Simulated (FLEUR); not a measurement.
# 1 ML Fe on Cu(001), 3 substrate layers: anisotropy by force theorems

Aim: the anisotropy of 1 ML Fe on Cu(001), 3 substrate layers from single passes in the potential of one collinear state.

Program: FLEUR MaX-R8.1. Level of theory: PBE; all-electron FLAPW film, Dirac cores, scalar-relativistic bands. Results are calculated unless marked as measured.

**1. The structure**

The cell holds 4 atoms: 3 Cu and 1 Fe. Cell: a = 2.556 Å, b = 2.556 Å, c = 19.368 Å, α = 90.0°, β = 90.0°, γ = 90.0°. Pseudomorphic film, hard-sphere layer spacings, unrelaxed. Vacuum lies along c.

As a file:

```
Cu Fe
1.0
     2.55620    0.00000    0.00000
     0.00000    2.55620    0.00000
     0.00000    0.00000   19.36821
Cu Fe
3 1
Direct
  0.00000 0.00000 0.36142
  0.50000 0.50000 0.45474
  0.00000 0.00000 0.54806
  0.50000 0.50000 0.63858
```

**2. Self-consistent state**

The force theorems are single passes in this state's potential, so it has to be converged first.

No symmetry is used, so that later steps may turn the spins freely; k and −k are joined. FLEUR takes the sheet as a true film: the images along c are dropped, heights are typed in bohr, and the vacuum on both sides is semi-infinite. inpgen writes inp.xml from crystal.txt; cutoffs, mixing, functional, smearing and local orbitals are then set in the file. The k list scf (kpts.xml, not shown) is a Γ-centred 10×10×1 mesh; where the ranks do not divide the number of points, some are split in two of half the weight.

The input, inp.xml:

```
<?xml version="1.0" encoding="UTF-8" standalone="no"?>
<fleurInput fleurInputVersion="0.39">
   <comment>
      FeCu3
   </comment>
   <calculationSetup>
      <cutoffs Kmax="3.63" Gmax="10.9" GmaxXC="10.9" numbands="0"/>
      <scfLoop itmax="150" minDistance="0.00002" maxIterBroyd="15" imix="Anderson" alpha="0.03" precondParam="0.0" spinf="2.0" sdNocoIR="T"/>
      <coreElectrons ctail="F" frcor="F" kcrel="0" coretail_lmax="0"/>
      <xcFunctional name="pbe" relativisticCorrections="F"/>
      <magnetism jspins="2" l_noco="F" l_ss="F">
         <qss>0.0 0.0 0.0</qss>
         <mtNocoParams l_mperp="F" l_mtNocoPot="F" l_relaxSQA="F" mag_mixing_scheme="0" mix_RelaxWeightOffD="1.0" l_constrained="F" mix_constr="1.0"/>
         <sourceFreeMag l_sourceFree="F" l_scaleMag="F" mag_scale="1.0"/>
      </magnetism>
      <soc l_soc="F" theta="0.0" phi="0.0" spav="F"/>
      <expertModes spex="0" secvar="F"/>
      <geometryOptimization l_f="F" forcealpha="1.0" forcemix="BFGS" epsdisp="0.00001" epsforce="0.00001"/>
      <ldaU l_linMix="F" mixParam="0.05" spinf="1.0"/>
   </calculationSetup>
   <cell>
      <bzIntegration valenceElectrons="49.0" mode="hist" fermiSmearingEnergy="0.00183747">
         <kPointListSelection listName="scf"/>
         <xi:include xmlns:xi="http://www.w3.org/2001/XInclude" href="kpts.xml"> </xi:include>
      </bzIntegration>
      <xi:include xmlns:xi="http://www.w3.org/2001/XInclude" href="sym.xml"> </xi:include>
      <filmLattice scale="1.0" dVac="15.46" dTilda="17.96">
         <bravaisMatrixFilm>
            <row-1>    4.8305179197025199     0.0000000000000000</row-1>
            <row-2>    0.0000000000000000     4.8305179197025199</row-2>
         </bravaisMatrixFilm>
         <vacuumEnergyParameters vacuum="1" spinUp="-.25" spinDown="-.25"/>
         <vacuumEnergyParameters vacuum="2" spinUp="-.25" spinDown="-.25"/>
      </filmLattice>
   </cell>
   <atomSpecies>
      <species name="Copper (Cu)" element="Cu" atomicNumber="29">
         <mtSphere radius="2.26" gridPoints="747" logIncrement="0.016"/>
         <atomicCutoffs lmax="8" lnonsphr="6"/>
         <electronConfig flipSpins="F">
            <coreConfig>(1s1/2) (2s1/2) (2p1/2) (2p3/2) (3s1/2) (3p1/2) (3p3/2)</coreConfig>
            <valenceConfig>(4s1/2) (3d3/2) (3d5/2)</valenceConfig>
            <stateOccupation state="(4s1/2)" spinUp="0.500000" spinDown="0.500000"/>
         </electronConfig>
         <energyParameters s="4" p="4" d="3" f="4"/>
      </species>
      <species name="Iron (Fe) 2.801" element="Fe" atomicNumber="26">
         <mtSphere radius="2.26" gridPoints="747" logIncrement="0.016"/>
         <atomicCutoffs lmax="8" lnonsphr="6"/>
         <electronConfig flipSpins="F">
            <coreConfig>(1s1/2) (2s1/2) (2p1/2) (2p3/2)</coreConfig>
            <valenceConfig>(3s1/2) (3p1/2) (3p3/2) (4s1/2) (3d3/2) (3d5/2)</valenceConfig>
            <stateOccupation state="(3d3/2)" spinUp="1.4005" spinDown="0.9995"/>
            <stateOccupation state="(3d5/2)" spinUp="3.0" spinDown="0.6"/>
         </electronConfig>
         <energyParameters s="4" p="4" d="3" f="4"/>
         <lo type="SCLO" l="0" n="3" eDeriv="0"/>
         <lo type="SCLO" l="1" n="3" eDeriv="0"/>
      </species>
   </atomSpecies>
   <atomGroups>
      <atomGroup species="Copper (Cu)">
         <filmPos label="                   1">.0000000000 .0000000000 -5.0722229335</filmPos>
         <force calculate="T" relaxXYZ="TTT"/>
         <nocoParams  alpha="0.0" beta="0.0"/>
      </atomGroup>
      <atomGroup species="Copper (Cu)">
         <filmPos label="                   2">1.000/2.000 1.000/2.000 -1.6565438038</filmPos>
         <force calculate="T" relaxXYZ="TTT"/>
         <nocoParams  alpha="0.0" beta="0.0"/>
      </atomGroup>
      <atomGroup species="Copper (Cu)">
         <filmPos label="                   3">.0000000000 .0000000000 1.7591353258</filmPos>
         <force calculate="T" relaxXYZ="TTT"/>
         <nocoParams  alpha="0.0" beta="0.0"/>
      </atomGroup>
      <atomGroup species="Iron (Fe) 2.801">
         <filmPos label="                   4">1.000/2.000 1.000/2.000 5.0722229335</filmPos>
         <force calculate="T" relaxXYZ="TTT"/>
         <nocoParams  alpha="0.0" beta="0.0"/>
      </atomGroup>
   </atomGroups>
   <output dos="F" band="F" slice="F">
      <bandDOS minEnergy="-.5*Htr" maxEnergy="0.5*Htr" sigma="0.015" storeEVData="T"/>
      <plotting iplot="0" polar="F">
         <plot TwoD="T" vec1="  1.0  0.0  0.0" vec2="  0.0  1.0  0.0" vec3="  0.0  0.0  1.0" zero="  0.0  0.0 -0.5" file="plot"/>
      </plotting>
      <moessbauerParams electricFieldGradient="F" isomerShift="F" coreHyperfine="F" valenceHyperfine="F"/>
   </output>
</fleurInput>
```

The input, crystal.txt:

```
FeCu3
&input film=T cartesian=F /
2.55620000000  0.00000000000  0.00000000000
0.00000000000  2.55620000000  0.00000000000
0.00000000000  0.00000000000  1.00000000000
1.8897261246
1.0 1.0 1.0

4
29 0.00000000000  0.00000000000  -5.07222293347
29 0.50000000000  0.50000000000  -1.65654380385
29 0.00000000000  0.00000000000  1.75913532577
26 0.50000000000  0.50000000000  5.07222293347 : 2.801

&kpt div1=10 div2=10 div3=1 gamma=T /
```

On the command line:

```sh
OMP_NUM_THREADS=1 inpgen -f crystal.txt -nosym -noco > inpgen.log  # inp.xml is then edited as shown
OMP_NUM_THREADS=1 mpirun -n 8 fleur_MPI > fleur.log
```

Log:

```text
Welcome to FLEUR        (www.flapw.de)
      MaX-Release 8.1          (www.max-centre.eu)

 ========== k-point set info ==========
 Selected k-point list: scf
 k-point list type: mesh
 0 x 0 x 0
 Number of k points: 56

 ------------Calculation Setup---------------------------
 Number of MPI-tasks      :            8
 Number of PE/node        :            8
 Number of OMP-threads    :            1
 k-points in parallel     :            8
 pe's per k-point         :            1
 No of k-point loops      :            7
 Eigenvalue solver        :       lapack
 Number of basis functions:          374
 Approximate size of matrices (H+S) per k-point:         0.004 GB
 --------------------------------------------------------
 Iteration:     1   Distance:     110.65904159 me/bohr^3
 Iteration:     2   Distance:      86.76113575 me/bohr^3
 Iteration:     3   Distance:      46.86036118 me/bohr^3
 Iteration:     4   Distance:      26.74332673 me/bohr^3
 Iteration:     5   Distance:      16.78379365 me/bohr^3
 Iteration:     6   Distance:       8.91503091 me/bohr^3
 Iteration:     7   Distance:       8.49625370 me/bohr^3
 Iteration:     8   Distance:       6.67479109 me/bohr^3
 Iteration:     9   Distance:       5.82158639 me/bohr^3
 Iteration:    10   Distance:       4.10419250 me/bohr^3
[... 28 iterations left out ...]
 Iteration:    39   Distance:       0.00036721 me/bohr^3
 Iteration:    40   Distance:       0.00027097 me/bohr^3
 Iteration:    41   Distance:       0.00009870 me/bohr^3
 Iteration:    42   Distance:       0.00009108 me/bohr^3
 Iteration:    43   Distance:       0.00005318 me/bohr^3
 Iteration:    44   Distance:       0.00002863 me/bohr^3
 Iteration:    45   Distance:       0.00005011 me/bohr^3
 Iteration:    46   Distance:       0.00004499 me/bohr^3
 Iteration:    47   Distance:       0.00002707 me/bohr^3
 Iteration:    48   Distance:       0.00001573 me/bohr^3

 ********************************************************************
 Run finished successfully
 Stop message:
   all done
 ********************************************************************

--- out.xml (last complete iteration) ---
<iteration numberForCurrentRun="   48" overallNumber="   48">
         [... left out ...]
         <bandgap value="0.0064563890" units="eV"/>
         <sumValenceSingleParticleEnergies value="-30.3588705735" units="Htr"/>
         <FermiEnergy value="-0.1656847607" units="Htr"/>
         <valenceDensity>
            <mtCharges spin="1">
               <mtCharge atomType="1" total="4.9417884" s="0.2142726" p="0.1192120" d="4.6012908" f="0.0053634"/>
               <mtCharge atomType="2" total="4.9836158" s="0.2133884" p="0.1784493" d="4.5810005" f="0.0083362"/>
               <mtCharge atomType="3" total="5.0418933" s="0.2235606" p="0.1859933" d="4.6192855" f="0.0100065"/>
               <mtCharge atomType="4" total="8.7010697" s="1.1819951" p="3.1075479" d="4.4019847" f="0.0073098"/>
            </mtCharges>
            <mtCharges spin="2">
               <mtCharge atomType="1" total="4.9427229" s="0.2132014" p="0.1218398" d="4.6006460" f="0.0053848"/>
               <mtCharge atomType="2" total="5.0014534" s="0.2185409" p="0.1818938" d="4.5900658" f="0.0085105"/>
               <mtCharge atomType="3" total="5.0009789" s="0.2414060" p="0.2206906" d="4.5273706" f="0.0090965"/>
               <mtCharge atomType="4" total="5.9071589" s="1.1633858" p="3.1138496" d="1.6217525" f="0.0063221"/>
            </mtCharges>
            <spinDependentCharge spin="1" total="25.8950331" interstitial="2.1191614" mtSpheres="23.6683673" vacuum1="0.0631034" vacuum2="0.0444010"/>
            <spinDependentCharge spin="2" total="23.1049671" interstitial="2.1522356" mtSpheres="20.8523139" vacuum1="0.0535255" vacuum2="0.0468920"/>
            <totalCharge value="49.0000002198"/>
         </valenceDensity>
         [... left out ...]
         <allElectronCharges>
            <spinDependentCharge spin="1" total="57.8950331" interstitial="2.1273746" mtSpheres="55.6601541" vacuum1="0.0631034" vacuum2="0.0444010"/>
            <spinDependentCharge spin="2" total="55.1049671" interstitial="2.1604950" mtSpheres="52.8440546" vacuum1="0.0535255" vacuum2="0.0468920"/>
            <totalCharge value="113.0000002500"/>
         </allElectronCharges>
         <magneticMomentsInMTSpheres units="muBohr">
            <globalMagMoment atomType="1" vec="0.00000   0.00000  -0.00093"/>
            <localMagMoment atomType="1" vec="0.00000   0.00000  -0.00093"/>
            <globalMagMoment atomType="2" vec="0.00000   0.00000  -0.01784"/>
            <localMagMoment atomType="2" vec="0.00000   0.00000  -0.01784"/>
            <globalMagMoment atomType="3" vec="0.00000   0.00000   0.04096"/>
            <localMagMoment atomType="3" vec="0.00000   0.00000   0.04096"/>
            <globalMagMoment atomType="4" vec="0.00000   0.00000   2.79391"/>
            <localMagMoment atomType="4" vec="0.00000   0.00000   2.79391"/>
         </magneticMomentsInMTSpheres>
         <moessbauerParams unitsHFF="kG" unitsIS="e/bohr^3" unitsEFG="Htr/bohr^2">
         </moessbauerParams>
         <totalEnergy value="    -6237.8409475904" units="Htr">
            <sumOfEigenvalues value="    -3627.6402333899">
               <coreElectrons value="-3597.2813628164"/>
               <valenceElectrons value="-30.3588705735"/>
            </sumOfEigenvalues>
            <densityCoulombPotentialIntegral value="-9632.4153726972"/>
            <densityEffectivePotentialIntegral value="-9968.6470649591"/>
            <chargeDenXCDenIntegral value="-258.7961535396"/>
            <FockExchangeEnergyValence value="0.0000000000"/>
            <FockExchangeEnergyCore value="0.0000000000"/>
            <atomTypeDependentContributions atomType="1">
               <electronNucleiInteractionDifferentMTs value="1988.7355243665"/>
               <MadelungTerm value="-4.8069673504"/>
            </atomTypeDependentContributions>
            <atomTypeDependentContributions atomType="2">
               <electronNucleiInteractionDifferentMTs value="1989.3177216657"/>
               <MadelungTerm value="-4.0000680744"/>
            </atomTypeDependentContributions>
            <atomTypeDependentContributions atomType="3">
               <electronNucleiInteractionDifferentMTs value="1989.6798649896"/>
               <MadelungTerm value="-3.5506044926"/>
            </atomTypeDependentContributions>
            <atomTypeDependentContributions atomType="4">
               <electronNucleiInteractionDifferentMTs value="1518.4157928963"/>
               <MadelungTerm value="-5.3373954358"/>
            </atomTypeDependentContributions>
            <tkbTimesEntropy value="0.0009526255"/>
            <freeEnergy value="-6237.8419002159"/>
            <extrapolationTo0K value="-6237.8414239031"/>
         </totalEnergy>
         <densityConvergence units="me/bohr^3">
            <chargeDensity spin="1" distance="0.0000037057"/>
            <chargeDensity spin="2" distance="0.0000152094"/>
            <overallChargeDensity distance="0.0000157259"/>
            <spinDensity distance="0.0000155824"/>
         </densityConvergence>
      </iteration>
```

The job ended after 2.1 min (8 MPI ranks of Arm Neoverse V1, shared host; peak memory 1.4 GiB).

Spin moment in the muffin-tin sphere by atom:

```tsv
atom	spin moment in the muffin-tin sphere (μB)
Cu1	0.00
Cu2	-0.02
Cu3	0.04
Fe4	2.79
```

This step gave:

| Property | Result |
| --- | --- |
| free energy | -169740.3253 eV |
| program's band gap on this mesh (in a metal only a level spacing) | 0.006456 eV |
| magnetization | 2.790 μB |
| final state | ferromagnetic |

After 48 cycles the largest moment stands at 2.79 μB.

**3. Energy against the direction of the moments, rung 1**

Anisotropy is a small difference, so it is taken from sums over occupied states at a frozen potential, where most errors cancel.

One pass with spin–orbit coupling for each direction, from the saved density. The k list mae (kpts.xml, not shown) is a Γ-centred 16×16×1 mesh.

inp.xml: that of step 2 with these lines changed.

```diff
@@ -6,4 +6,4 @@
    <calculationSetup>
-      <cutoffs Kmax="3.63" Gmax="10.9" GmaxXC="10.9" numbands="0"/>
-      <scfLoop itmax="150" minDistance="0.00002" maxIterBroyd="15" imix="Anderson" alpha="0.03" precondParam="0.0" spinf="2.0" sdNocoIR="T"/>
+      <cutoffs Kmax="3.63" Gmax="10.9" GmaxXC="10.9" numbands="113"/>
+      <scfLoop itmax="1" minDistance="0.00002" maxIterBroyd="15" imix="Anderson" alpha="0.03" precondParam="0.0" spinf="2.0" sdNocoIR="T"/>
       <coreElectrons ctail="F" frcor="F" kcrel="0" coretail_lmax="0"/>
@@ -15,3 +15,3 @@
       </magnetism>
-      <soc l_soc="F" theta="0.0" phi="0.0" spav="F"/>
+      <soc l_soc="T" theta="0.0" phi="0.0" spav="F"/>
       <expertModes spex="0" secvar="F"/>
@@ -22,3 +22,3 @@
       <bzIntegration valenceElectrons="49.0" mode="hist" fermiSmearingEnergy="0.00183747">
-         <kPointListSelection listName="scf"/>
+         <kPointListSelection listName="mae"/>
          <xi:include xmlns:xi="http://www.w3.org/2001/XInclude" href="kpts.xml"> </xi:include>
@@ -89,2 +89,5 @@
    </output>
+   <forceTheorem>
+      <MAE theta="0.0 1.5707963 1.5707963" phi="0.0 0.0 1.5707963"/>
+   </forceTheorem>
 </fleurInput>
```

On the command line:

```sh
OMP_NUM_THREADS=1 mpirun -n 8 fleur_MPI -warn_only > fleur.log
```

Log:

```text
[banner, memory and clock lines left out]
Welcome to FLEUR        (www.flapw.de)
      MaX-Release 8.1          (www.max-centre.eu)

 ========== k-point set info ==========
 Selected k-point list: mae
 k-point list type: mesh
 0 x 0 x 0
 Number of k points: 256

 [... set-up left out ...]
 ********************************************************************
 Run finished successfully
 Stop message:
   Forcetheorem MAE
 ********************************************************************

--- out.xml (force theorem) ---
<Forcetheorem_MAE Angles="3" units="Htr">
            <Angle theta="0.0000000" phi="0.0000000" ev-sum="-30.360459478"/>
            <Angle theta="1.5707963" phi="0.0000000" ev-sum="-30.360444279"/>
            <Angle theta="1.5707963" phi="1.5707963" ev-sum="-30.360444279"/>
         </Forcetheorem_MAE>
```

Run time: 40 s. Hardware: 8 MPI ranks; peak memory 1.5 GiB; 5.3 min of CPU time.

Anisotropy energies, by row:

```tsv
axis	x	y	z	band energy less the first axis' (meV a cell)
z	0	0	1	0
x	1	0	0	0.4136
y	0	1	0	0.4136
```

Shape anisotropy is not in these numbers.

**4. Anisotropy by the force theorem, rung 2**

A second rung shows how far the first can be trusted.

The k list mae (kpts.xml, not shown) is a Γ-centred 25×25×1 mesh.

inp.xml is that of step 3.

Log:

```text
[banner, memory and clock lines left out]
Welcome to FLEUR        (www.flapw.de)
      MaX-Release 8.1          (www.max-centre.eu)

 ========== k-point set info ==========
 Selected k-point list: mae
 k-point list type: mesh
 0 x 0 x 0
 Number of k points: 632

 [... set-up left out ...]
 ********************************************************************
 Run finished successfully
 Stop message:
   Forcetheorem MAE
 ********************************************************************

--- out.xml (force theorem) ---
<Forcetheorem_MAE Angles="3" units="Htr">
            <Angle theta="0.0000000" phi="0.0000000" ev-sum="-30.360649902"/>
            <Angle theta="1.5707963" phi="0.0000000" ev-sum="-30.360638800"/>
            <Angle theta="1.5707963" phi="1.5707963" ev-sum="-30.360638800"/>
         </Forcetheorem_MAE>
```

It took 99 s on 8 MPI ranks; peak memory 2.5 GiB; 13 min of CPU time.

Anisotropy energies, by row:

```tsv
axis	x	y	z	band energy less the first axis' (meV a cell)
z	0	0	1	0
x	1	0	0	0.3021
y	0	1	0	0.3021
```

(Continued in part 2 of 2.)

[Logs and program files are shortened in this print: banners, set-up blocks, solver, clock and traceback lines can be left out without a mark of their own.]

[Logs are printed without paths, hosts, clocks, repeated set-up lines and the standing remarks that a program may print on its own settings, such as how far it seeks lower states.]

[Hosts, paths, dates, database ids (printed as entryN), source tags and the programs' standing remarks are cut or masked in the printed files.]

[Where a cell is said to come from a database of computed structures, the database is the Materials Project.]
